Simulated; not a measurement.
# 1T-ZnF2 monolayer in a perpendicular field, part 2 of 2

What dipole does a perpendicular field induce in the 1T-ZnF2 monolayer, and does the gap follow? A positive field points along +c.

Plane-wave DFT, PBE-D3(BJ), built-in PAW.

So far, gap on the k-mesh (eV): step 2 (relaxation) 4.56.

## (3) Atoms held, field 0

A sawtooth potential applies the field, turning back in the middle of the vacuum. With the dipole correction the typed value is the field outside the slab. The induced dipole is small, so the SCF threshold is tight.

The cell differs from the one that the last finished run ended in (c 35.175 → 19.972 Å).

input.yaml reads:

```yaml
crystal:
  lattice:
    - [3.1593111082, 0.0, 0.0]
    - [-1.5796555541, 2.7360436782, 0.0]
    - [0.0, 0.0, 19.9717186726]
  atoms:
    - { symbol: F, position: [0.6666666667, 0.3333333333, 0.450637231] }
    - { symbol: Zn, position: [0.0, 0.0, 0.5] }
    - { symbol: F, position: [0.3333333333, 0.6666666667, 0.549362769] }
kpoints:
  mp_grid: { grid: [24, 24, 1] }
  band_path:
    path: [[0, 0, 0], [0.5, 0, 0], [0.33333333, 0.33333333, 0], [0, 0, 0]]
    npoints: 16
hamiltonian:
  xc: pbe
  dispersion: d3bj
scf:
  occupations: { method: fermi_dirac, width: 0.02585 }
  convergence: { dr2_threshold: 1.0e-10 }
efield:
  axis: 3
  dipole_correction: true
  ramp_position: 0.97
  ramp_width: 0.06
  amplitude: 0
output:
  dos: { projected: true, e_range: [-6, 5] }
  write_potential: true
  write_density: true
  volumetric_format: npy
  elf: true
```

Run with:

```bash
$ dft run input.yaml --threads 2 --pin off --max-ram 3072MiB --backend cpu --events-out ev --progress --plain --runs-dir out
```

Numbers of over 12 decimals in the logs are rounded to 6 here.

Log:

```text
[...]
Crystal: 3 atoms, lattice volume = 172.636 Å³
Basis set: ecut = 420 eV, 3355 PW (Γ)
Bands: 17, of which v1, the nominal top of the filled ones, is band 13 counted from 1 (12 counted from 0)
Symmetry: 6 space group operations
k-points: 61 of 576 (time reversal used)
[...]
SCF iter   1: F=—  HF=-4937.125651 eV  |F-HF|=—  |Δ(HF+E_count)|=         —  Δρ=6.81e-4  dr2=5.30e-3  ethr=1.77e-3  p=0.000 e·Å  D=7.97e-14 V/Å  ΔV_dip=-0.00 eV  dr2_dipole=4.30e-10  V_vac-E_F(+/−)=6.25/6.25 eV  ⟨swp⟩=7.3  Hψ=6589  notcnv=0
efield: sawtooth ramp at fractional position 0.9700 (set: `efield.ramp_position`, or a place that a band, a saddle search or an elastic batch's reference lends), width 0.0600; the density the first Hamiltonian is built on has a dipole p = 0.000 e·Å; the dipole correction subtracts the counter field D = 7.97e-14 V/Å, which shifts the + side's vacuum level by -0.00 eV against the − side's; the planar-averaged density in the ramp window peaks in size at 7.4e-6 e/Å³
[...]
SCF iter   2: F=—  HF=-4937.125537 eV  |F-HF|=—  |Δ(HF+E_count)|=   1.14e-4  Δρ=4.50e-4  dr2=7.80e-4  ethr=2.04e-5  p=0.000 e·Å  D=1.50e-5 V/Å  ΔV_dip=-0.00 eV  dr2_dipole=1.13e-9  V_vac-E_F(+/−)=6.55/6.55 eV  ⟨swp⟩=3.2  Hψ=2685  notcnv=0
[...]
SCF iter   9: F=-4937.126313 eV  HF=-4937.126313 eV  |F-HF|=4.64e-11  |Δ(HF+E_count)|=   1.33e-9  Δρ=1.94e-7  dr2=3.45e-11  ethr=1.00e-12  p=0.000 e·Å  D=5.00e-8 V/Å  ΔV_dip=-0.00 eV  dr2_dipole=1.82e-16  V_vac-E_F(+/−)=6.74/6.74 eV  ⟨swp⟩=5.6  Hψ=3767  notcnv=0
SCF 1 converged in 9 iterations: F = -4937.126313 eV  dr2 = 3.45e-11
[...]
NSCF: frozen V_eff on 49 k-points
efield: sawtooth ramp at fractional position 0.9700 (kept from the solve that this one continues, or follows in the run), width 0.0600; the density the first Hamiltonian is built on has a dipole p = 0.000 e·Å; the dipole correction subtracts the counter field D = 5.00e-8 V/Å, which shifts the + side's vacuum level by -0.00 eV against the − side's; the planar-averaged density in the ramp window peaks in size at 5.9e-6 e/Å³
[...]
SCF converged after 9 iterations
Free energy (F): -4937.126313 eV
[...]
Internal energy: -4937.126313 eV  (E = F + TS)
E sigma→0 (E₀):  -4937.126313 eV
Fermi energy:    -4.262330 eV
Dipole field:    D = 0.000000 V/Å  (p = 0.000000 e·Å, saw-weighted, corrected)
Work function:   Φ+ = 6.7379 eV   Φ− = 6.7381 eV
Levels:          The Fermi level and band energies are counted from a zero that moves with the ramp; work functions are not
[...]
--- Band table (eV; the first three rows and the last of 61) ---
  k-point 0: bands = [... 9 lower, -8.0630, -7.7820, -6.5822, -6.5822, -2.0216, 1.2509, 2.2770, 2.8489]
  k-point 1: bands = [... 9 lower, -8.0329, -7.7691, -6.6124, -6.5873, -1.9588, 1.2948, 2.3104, 2.8877]
  k-point 2: bands = [... 9 lower, -7.9949, -7.7331, -6.6994, -6.6014, -1.7768, 1.4234, 2.4103, 3.0036]
  k-point 60: bands = [... 9 lower, -8.4837, -8.4837, -6.9101, -6.9101, 2.3891, 5.8476, 5.8476, 5.9469]
```

The job ended after 8.6 s (2 threads of Intel Xeon Platinum 8488C (Sapphire Rapids), shared host; peak memory 0.56 GiB; 17 s of CPU time).

Numbers from this step:

```
gap on the k-mesh                  : 4.561 eV
dipole along the normal            : 2.90e-8 e·Å
gap along the path                 : 4.561 eV
smallest direct gap along the path : 4.561 eV
ionisation energy, upper face      : 9.058 eV
electron affinity, upper face      : 4.497 eV
gap, the smaller of path and mesh  : 4.561 eV
```

Running mean over a fixed 2.5 Å (it still follows the layers) of the planar mean; the ramp of the sawtooth is left out. The electron's electrostatic potential energy less the Fermi level by z:

| z (Å) | electron's electrostatic potential energy less the Fermi level (eV) |
| --- | --- |
| 2.81 | 6.74 |
| 3.25 | 6.74 |
| 3.55 | 6.74 |
| 3.99 | 6.74 |
| 4.29 | 6.74 |
| 4.73 | 6.74 |
| 5.18 | 6.74 |
| 5.47 | 6.74 |
| 5.92 | 6.74 |
| 6.36 | 6.73 |
| 6.66 | 6.71 |
| 7.10 | 6.56 |
| 7.40 | 6.06 |
| 7.84 | 4.38 |
| 8.28 | 2.07 |
| 8.58 | 0.416 |
| 9.02 | -2.19 |
| 9.47 | -4.51 |
| 9.76 | -5.63 |
| 10.21 | -5.63 |
| 10.50 | -4.51 |
| 10.95 | -2.19 |
| 11.39 | 0.416 |
| 11.69 | 2.07 |
| 12.13 | 4.38 |
| 12.57 | 6.06 |
| 12.87 | 6.56 |
| 13.31 | 6.71 |
| 13.61 | 6.73 |
| 14.05 | 6.74 |
| 14.50 | 6.74 |
| 14.79 | 6.74 |
| 15.24 | 6.74 |
| 15.68 | 6.74 |
| 15.98 | 6.74 |
| 16.42 | 6.74 |
| 16.72 | 6.74 |
| 17.16 | 6.74 |

The density of states has structure finer than the step of the table below, so its rows give means over 0.5 eV, whole bins alone (the curve runs from -6 to 4.23 eV). Peaks (eV: height): -5.64: 10.5, -5.42: 9.80, -4.73: 8.72, -4.29: 9.66, -3.35: 9.18, -2.66: 21.2, -2.39: 11.5.

The density of states by energy, zero at the Fermi level of the run, which the smearing sets inside the gap; means over each step:

| energy (eV) | density of states (states/eV a cell) |
| --- | --- |
| -5.5 | 7.11 |
| -5.0 | 4.12 |
| -4.5 | 5.21 |
| -4.0 | 5.06 |
| -3.5 | 2.57 |
| -3.0 | 1.43 |
| -2.5 | 6.31 |
| -2.0 | 0 |
| -1.5 | 0 |
| -1.0 | 0 |
| -0.5 | 0 |
| 0.0 | 0 |
| 0.5 | 0 |
| 1.0 | 0 |
| 1.5 | 0 |
| 2.0 | 0.00169 |
| 2.5 | 0.212 |
| 3.0 | 0.244 |
| 3.5 | 0.278 |

Projected DOS per atom over height of the atomic layer and energy from the Fermi level. Layers: F Zn F from below.

Ten even steps from '_' (0.00 states/eV) to '@' (4.10 states/eV), each cell a mean:
```
______
______
______
______
______
______
______
______
______
______
______
______
______
______
++++++
......
::__::
==::==
--++--
..@@..
..@@..
::**::
```
Columns: height of the atomic layer (Å) from 9 to 11.0; rows upwards: energy from the Fermi level (eV) from -5.96 to 4.21.

Electronic bands along the path, in eV, zero at the Fermi level of the run, which the smearing sets inside the gap:

| point | band 10 | band 11 | band 12 | band 13 | band 14 | band 15 | band 16 | band 17 |
| --- | --- | --- | --- | --- | --- | --- | --- | --- |
| Γ | -3.80 | -3.52 | -2.32 | -2.32 | 2.24 | 5.51 | 6.54 | 7.11 |
| halfway | -3.96 | -3.40 | -2.88 | -2.40 | 4.02 | 6.86 | 7.72 | 8.32 |
| M | -4.61 | -3.91 | -2.66 | -2.36 | 6.14 | 8.00 | 9.76 | 10.64 |
| halfway | -4.23 | -4.00 | -2.65 | -2.54 | 6.37 | 8.67 | 9.93 | 10.96 |
| K | -4.22 | -4.22 | -2.65 | -2.65 | 6.65 | 10.11 | 10.11 | 10.21 |
| halfway | -4.02 | -3.44 | -2.81 | -2.54 | 4.48 | 7.28 | 8.09 | 8.69 |
| Γ | -3.80 | -3.52 | -2.32 | -2.32 | 2.24 | 5.51 | 6.54 | 7.11 |

Electrostatic potential energy in the ca plane at fractional y = 0.000, with atoms of Zn within 0.2 Å of it. With pseudopotentials it is smooth inside the atoms' cores, unlike the true potential.

Ten even steps from '0' (-30 eV) to '9' (2 eV), each cell a mean:
```
99999999999999999999840000589999999999999999
99999999999999999999873114789999999999999999
99999999999999999999987778899999999999999999
99999999999999999999998888899999999999999999
99999999999999999999988888899999999999999999
99999999999999999999986446899999999999999999
99999999999999999999860001689999999999999999
99999999999999999999830000489999999999999999
```
Columns run along c (16.0 Å, from fractional 0.07 to 0.88 of the cell; values clipped at the 3rd and 97th percentile), rows up along a (3.2 Å). Atoms in or near the plane, at fractional coordinates: Zn at (0.50, 0.00).

Valence density in the ca plane at fractional y = 0.000, with atoms of Zn within 0.2 Å of it. It is the smooth field of the valence electrons, not physical close to the nuclei.

Values in e/Å³, 5 rows by 16 columns, each cell a mean:
```
 0  0  0  0  0  0  0  0  7  1  0  0  0  0  0  0
 0  0  0  0  0  0  0  0  0  0  0  0  0  0  0  0
 0  0  0  0  0  0  0  0  0  0  0  0  0  0  0  0
 0  0  0  0  0  0  0  0  1  0  0  0  0  0  0  0
 0  0  0  0  0  0  0  0 14  2  0  0  0  0  0  0
```
Columns run along c (16.0 Å, from fractional 0.07 to 0.88 of the cell), rows up along a (3.2 Å). Atoms in or near the plane, at fractional coordinates: Zn at (0.50, 0.00).

ELF in the ca plane at fractional y = 0.000, with atoms of Zn within 0.2 Å of it. It is the smooth field of the valence electrons, not physical close to the nuclei.

Values, 5 rows by 16 columns, each cell a mean:
```
0.00 0.00 0.00 0.00 0.00 0.00 0.01 0.07 0.05 0.09 0.02 0.00 0.00 0.00 0.00 0.00
0.00 0.00 0.00 0.00 0.00 0.00 0.07 0.27 0.11 0.23 0.17 0.01 0.00 0.00 0.00 0.00
0.00 0.00 0.00 0.00 0.00 0.00 0.13 0.47 0.14 0.40 0.28 0.02 0.00 0.00 0.00 0.00
0.00 0.00 0.00 0.00 0.00 0.00 0.04 0.16 0.10 0.15 0.10 0.01 0.00 0.00 0.00 0.00
0.00 0.00 0.00 0.00 0.00 0.00 0.01 0.08 0.03 0.09 0.02 0.00 0.00 0.00 0.00 0.00
```
Columns run along c (16.0 Å, from fractional 0.07 to 0.88 of the cell), rows up along a (3.2 Å). Atoms in or near the plane, at fractional coordinates: Zn at (0.50, 0.00).

The gap is 4.56 eV, with the valence edge 9.06 eV and the conduction edge 4.50 eV under the upper vacuum level.

## (4) Single point, field 0.1 V/Å

input.yaml, as its differences from that of step 3:

```diff
@@ -25,5 +25,4 @@
   ramp_width: 0.06
-  amplitude: 0
+  amplitude: 0.1
 output:
-  dos: { projected: true, e_range: [-6, 5] }
   write_potential: true
@@ -31,2 +30 @@
   volumetric_format: npy
-  elf: true
```

Log:

```text
[...]
Crystal: 3 atoms, lattice volume = 172.636 Å³
Basis set: ecut = 420 eV, 3355 PW (Γ)
Bands: 17, of which v1, the nominal top of the filled ones, is band 13 counted from 1 (12 counted from 0)
Symmetry: 6 space group operations
k-points: 61 of 576 (time reversal used)
[...]
--- Band table (eV; the first three rows and the last of 61) ---
  k-point 0: bands = [... 9 lower, -8.0635, -7.7813, -6.5821, -6.5821, -2.0226, 1.2303, 2.0745, 2.8207]
  k-point 1: bands = [... 9 lower, -8.0337, -7.7684, -6.6123, -6.5871, -1.9598, 1.2736, 2.1100, 2.8522]
  k-point 2: bands = [... 9 lower, -7.9960, -7.7322, -6.6992, -6.6013, -1.7778, 1.4006, 2.2161, 2.9463]
  k-point 60: bands = [... 9 lower, -8.4877, -8.4804, -6.9156, -6.9046, 2.3887, 5.8351, 5.8577, 5.9436]
[key lines of the parts left out:]
SCF converged after 11 iterations
Free energy (F): -4937.126870 eV
Fermi energy:    -4.262768 eV
Dipole field:    D = 0.011682 V/Å  (p = 0.011145 e·Å, saw-weighted, corrected)
```

Wall time 9.1 s (2 threads); peak memory 0.54 GiB; 18 s of CPU time.

The dipole is 0.0111 e·Å, and the gap 4.559 eV.

## (5) Atoms held, field -0.1 V/Å

input.yaml, as its differences from that of step 4:

```diff
@@ -25,3 +25,3 @@
   ramp_width: 0.06
-  amplitude: 0.1
+  amplitude: -0.1
 output:
```

Log:

```text
[...]
Crystal: 3 atoms, lattice volume = 172.636 Å³
Basis set: ecut = 420 eV, 3355 PW (Γ)
Bands: 17, of which v1, the nominal top of the filled ones, is band 13 counted from 1 (12 counted from 0)
Symmetry: 6 space group operations
k-points: 61 of 576 (time reversal used)
[...]
--- Band table (eV; the first three rows and the last of 61) ---
  k-point 0: bands = [... 9 lower, -8.0635, -7.7813, -6.5821, -6.5821, -2.0226, 1.2303, 2.0745, 2.8207]
  k-point 1: bands = [... 9 lower, -8.0337, -7.7684, -6.6123, -6.5871, -1.9598, 1.2736, 2.1100, 2.8522]
  k-point 2: bands = [... 9 lower, -7.9960, -7.7323, -6.6992, -6.6013, -1.7778, 1.4006, 2.2161, 2.9463]
  k-point 60: bands = [... 9 lower, -8.4877, -8.4804, -6.9156, -6.9046, 2.3887, 5.8351, 5.8577, 5.9436]
[key lines of the parts left out:]
SCF converged after 11 iterations
Free energy (F): -4937.126870 eV
Fermi energy:    -4.262768 eV
Dipole field:    D = -0.011683 V/Å  (p = -0.011146 e·Å, saw-weighted, corrected)
```

The job ended after 8.9 s (2 threads; peak memory 0.54 GiB).

The dipole is -0.0111 e·Å, and the gap 4.559 eV.

## (6) Response, atoms held

This step: plane-wave DFT, PBE-D3(BJ), built-in PAW; response to a field along the normal, atoms held.

The dipoles give the slope, and the difference of two potentials shows where the field is screened.

Numbers from this step:

```
equivalent conductor thickness p/(ε₀AE) : 2.333 Å
distance between the outer atoms        : 1.972 Å
```

Table of dipole of the cell by applied field:

| applied field (V/Å) | dipole of the cell (e·Å) |
| --- | --- |
| -0.1000 | -0.0111 |
| 0.0000 | 2.9e-8 |
| 0.1000 | 0.0111 |

Local field over the applied field, running mean. From the potentials at -0.1 and 0.1 V/Å; running mean over 2.5 Å. Table of local field over applied field by z:

z (Å), local field over applied field and a bar from the least value:
```
      4.5      1.000 ##############################
      5.0      1.000 ##############################
      5.5      0.999 ##############################
      6.0      0.996 ##############################
      6.5      0.985 #############################
      7.0      0.948 ############################
      7.5      0.864 ########################
      8.0      0.744 ##################
      8.5      0.605 ############
      9.0      0.473 ######
      9.5      0.368 ##
     10.0      0.334 
     10.5      0.372 ##
     11.0      0.480 #######
     11.5      0.613 #############
     12.0      0.751 ###################
     12.5      0.870 ########################
     13.0      0.952 ############################
     13.5      0.986 #############################
     14.0      0.996 ##############################
     14.5      0.999 ##############################
     15.0      1.000 ##############################
     15.5      1.000 ##############################
```

Electrons, planar mean, per unit field. Induced electron density against z:

z (Å), induced electron density (e/Å³ per V/Å) and a bar from the least value:
```
     4.14    0.00000 ###############
     4.44    0.00000 ###############
     4.73    0.00000 ###############
     5.03    0.00000 ###############
     5.47    0.00000 ###############
     5.77    0.00001 ###############
     6.07    0.00002 ###############
     6.36    0.00004 ###############
     6.66    0.00008 ###############
     6.95    0.00018 ################
     7.25    0.00039 #################
     7.54    0.00080 ###################
     7.99    0.00206 #########################
     8.28    0.00311 ##############################
     8.58    0.00276 ############################
     8.88    0.00102 ####################
     9.17    0.00208 #########################
     9.47    0.00026 ################
     9.76   -0.00018 ##############
    10.21    0.00018 ################
    10.50   -0.00026 ##############
    10.80   -0.00208 #####
    11.10   -0.00102 ##########
    11.39   -0.00276 ##
    11.69   -0.00312 
    11.98   -0.00206 #####
    12.43   -0.00080 ###########
    12.72   -0.00039 #############
    13.02   -0.00018 ##############
    13.31   -0.00008 ###############
    13.61   -0.00004 ###############
    13.91   -0.00002 ###############
    14.20   -0.00001 ###############
    14.50    0.00000 ###############
    14.94    0.00000 ###############
    15.24    0.00000 ###############
    15.53    0.00000 ###############
    15.83    0.00000 ###############
```

The smaller of the gaps on the path and on the k-mesh, counted as 0 under 0.03 eV; in a wide-gap layer a fall can come from a state in the tilted vacuum. The gap stays at 4.56 eV for applied field from -0.1 to 0.1 V/Å.

By hand: between -0.1 and 0.1 V/Å the dipole changes by 0.02229 e·Å, a slope of 0.1115 e·Å²/V. A perfect conductor of thickness t has p = ε₀AEt, so t = 180.95 × 0.1115 / 8.644 = 2.33 Å (e/ε₀ = 180.95 V·Å, A in Å²).

The induced dipole is that of a conductor 2.33 Å thick.

## (7) What came out

```yaml
gap_without_field: 4.56 eV
ionisation_energy_upper_face: 9.06 eV
electron_affinity_upper_face: 4.50 eV
equivalent_conductor_thickness_atoms_held: 2.33 Å
```

In words: The induced dipole equals that of a perfect conductor 2.33 Å thick, while the outer atoms lie 1.97 Å apart; an out-of-plane ε follows only once a thickness t is chosen, by 1 − 1/ε = 2.33 Å / t. The gap stays within 0.01 eV of 4.56 eV over the fields run, up to 0.1 V/Å in size. Semilocal functionals give gaps that are too small, and excitons are not included.

[Logs are printed without paths, hosts, clocks, repeated set-up lines and the standing remarks that a program may print on its own settings, such as how far it seeks lower states.]

[Hosts, paths, dates, database ids (printed as entryN), source tags and the programs' standing remarks are cut or masked in the printed files.]

[Maps of the electrostatic potential energy from the program leave out the sawtooth potential of an applied field or a dipole correction, so their vacuum need not be flat; planar profiles and work functions include it.]
